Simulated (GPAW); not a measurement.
# Energy mapping worked by hand: 1 ML Fe on Ir(001), 3 substrate layers

Aim: get Heisenberg couplings of 1 ML Fe on Ir(001), 3 substrate layers from the energies of collinear orders, with pencil and paper, and test them on an order left out of the fit.

Main program and level: GPAW 26.7.0; PBE; plane waves with GPAW's PAW setups, scalar-relativistic.

## (1) The structure

The cell holds 4 atoms: 3 Ir and 1 Fe. Cell: a = 2.709 Å, b = 2.709 Å, c = 19.611 Å, α = 90.0°, β = 90.0°, γ = 90.0°. pseudomorphic film on the substrate's lattice, hard-sphere layer spacings, unrelaxed, 14 A of vacuum. Vacuum lies along c.

## (2) The parallel order

All energies count from this run.

order1.py

```python
import json
import numpy as np
from ase import Atoms
from ase.parallel import paropen, parprint
from gpaw import GPAW

atoms = Atoms(['Ir', 'Ir', 'Ir', 'Fe'],
    cell=[[2.709068, 0.0, 0.0],
         [0.0, 2.709068, 0.0],
         [0.0, 0.0, 19.6106]],
    scaled_positions=[[0.0, 0.0, 0.35695],
         [0.5, 0.5, 0.454632],
         [0.0, 0.0, 0.552314],
         [0.5, 0.5, 0.64305]],
    pbc=True,
    magmoms=[0.0, 0.0, 0.0, 2.8])
atoms.calc = GPAW(mode={'name': 'pw', 'ecut': 550},
    xc='PBE',
    kpts={'size': (10, 10, 1), 'gamma': True},
    occupations={'name': 'fermi-dirac', 'width': 0.05},
    convergence={'density': 1e-05, 'energy': 1e-05},
    maxiter=200,
    symmetry={'tolerance': 1e-4},
    txt='order1.txt')
e = atoms.get_potential_energy(force_consistent=True)
res = {'free_energy': e, 'energy_sigma0': atoms.get_potential_energy(), 'fermi_energy': atoms.calc.get_fermi_level()}
res['moments'] = atoms.get_magnetic_moments().tolist()
res['total'] = atoms.get_magnetic_moment()
parprint('site moments (muB):', np.round(res['moments'], 3))
parprint(f"total moment: {res['total']:.3f} muB")
parprint(f'free energy: {e:.6f} eV')
atoms.calc.write('order1.gpw')
with paropen('results.json', 'w') as f:
    json.dump(res, f)
```

Command:

```sh
> OMP_NUM_THREADS=1 mpirun -n 4 gpaw python order1.py > order1.log
```

What it wrote:

```text
site moments (muB): [ 0.111 -0.05   0.087  2.829]
total moment: 3.103 muB
free energy: -34.751795 eV

--- order1.txt ---
Input parameters:
  mode=PW(ecut=550),
  convergence={'density': 1e-05, 'energy': 1e-05},
  kpts=MonkhorstPack(size=(10, 10, 1), gamma=True),
  maxiter=200,
  occupations=Occupations(name='fermi-dirac', width=0.05),
  symmetry=Symmetry(tolerance=0.0001),
  xc=XC(name='PBE')

[...]
|         21 |        -0.042 |     1.000 |         0.878 |     1.000 |
[...]
|         31 |         3.151 |     0.000 |         3.695 |     0.000 |
|         32 |         3.185 |     0.000 |         3.965 |     0.000 |
|         33 |         3.748 |     0.000 |         3.982 |     0.000 |
|        ... |               |           |               |           |
|         37 |        10.174 |     0.000 |        10.276 |     0.000 |

No gap
No difference between direct/indirect transitions

[key lines of the parts left out:]
Free energy:     -34.751795
Converged in 26 steps
dipole moment: (-19.626335, -19.626335, 0.085642)  # |e|*Ang
Fermi level: 2.152
```

Run time: 34 s. Hardware: 4 MPI ranks of Intel Xeon 6975P-C (Granite Rapids), shared host; peak memory 1 GiB; 2.3 min of CPU time.

Spin moment in the augmentation sphere by atom:

```csv
atom,spin moment in the augmentation sphere (μB)
Ir1,0.11
Ir2,-0.05
Ir3,0.09
Fe4,2.83
```

This step gave:

```yaml
magnetization: 3.103 μB
final_state: ferromagnetic
```

After 26 cycles the largest moment stands at 2.83 μB.

## (3) The orders used for the fit

The other orders were run with the same settings, on meshes that hold the same points. Free energies (smearing 0.05 eV, its entropy term included) are divided by the number of Fe atoms; q is in fractions of the reciprocal vectors of the first run's cell.

```csv
order,atoms,mesh,free energy (eV),eV per Fe,largest moment (μB)
F +,4,10×10×1,-34.7518,-34.7518,2.83
"AF q=(0,1/2,0) +-",8,10×5×1,-69.5414,-34.7707,2.77
```

## (4) Counting neighbours

With E = −Σ J e_i·e_j over ordered pairs of unit vectors, turning a neighbour from parallel to opposed costs 2J a Fe atom. So an order lies 2 Σ n J over the parallel one, n being the opposed neighbours in each shell.

```csv
shell,distance (Å),neighbours,"opposed in AF q=(0,1/2,0) +-","opposed in AF q=(1/2,1/2,0) +-"
J1,2.71,4,2,4
J2,3.83,4,4,0
```

Only J1 is kept.

## (5) Solving

```
2 × 2 × J1 = -18.89 meV    (AF q=(0,1/2,0) +-)
J1 = -4.72 meV
```

## (6) The test

The couplings now give the orders that were left out:

```
2 × 4 × (-4.72) = -37.76 meV    (AF q=(1/2,1/2,0) +-)
```

The runs themselves:

```csv
order,atoms,mesh,free energy (eV),eV per Fe,largest moment (μB),over the parallel order (meV),foretold (meV)
"AF q=(1/2,1/2,0) +-",8,5×10×1,-69.5397,-34.7699,2.83,-18.08,-37.76
```

## (7) One more shell

The miss asks for the next shell, which takes one more order into the fit and leaves none for a test.

```
2 × 2 × J1 + 2 × 4 × J2 = -18.89 meV    (AF q=(0,1/2,0) +-)
2 × 4 × J1 = -18.08 meV    (AF q=(1/2,1/2,0) +-)
J1 = -2.26 meV
J2 = -1.23 meV
```

## (8) Outcome

```json
{
  "J1 (Fe–Fe at 2.71 Å)": "-4.72 meV",
  "largest miss on the orders left out": "20 meV",
  "J1 with 2 shells": "-2.26 meV",
  "J2 with 2 shells": "-1.23 meV"
}
```

What this shows: The model misses the order left out by 20 meV, 104 % of the span of the orders, so it fails: these couplings alone don't describe the crystal. With the next shell added the couplings are J1 = -2.26 and J2 = -1.23 meV, untested. The first dropped shell that the test feels is J2 at 3.83 Å. The site moments spread by 2.2 % over the orders. In a metal couplings reach far, and the mesh was not tested. The couplings are effective ones: further shells with opposed neighbours are folded into them or show in the miss. No mean-field temperature is given: it needs a model that holds, an unfrustrated order and couplings in all three dimensions.

[Logs and program files are shortened in this print: banners, set-up blocks, solver, clock and traceback lines can be left out without a mark of their own.]

[Logs are printed without paths, hosts, clocks, repeated set-up lines and the standing remarks that a program may print on its own settings, such as how far it seeks lower states.]

[Hosts, paths, dates, database ids (printed as entryN), source tags and the programs' standing remarks are cut or masked in the printed files.]

[Where a cell is said to come from a database of computed structures, the database is the Materials Project.]
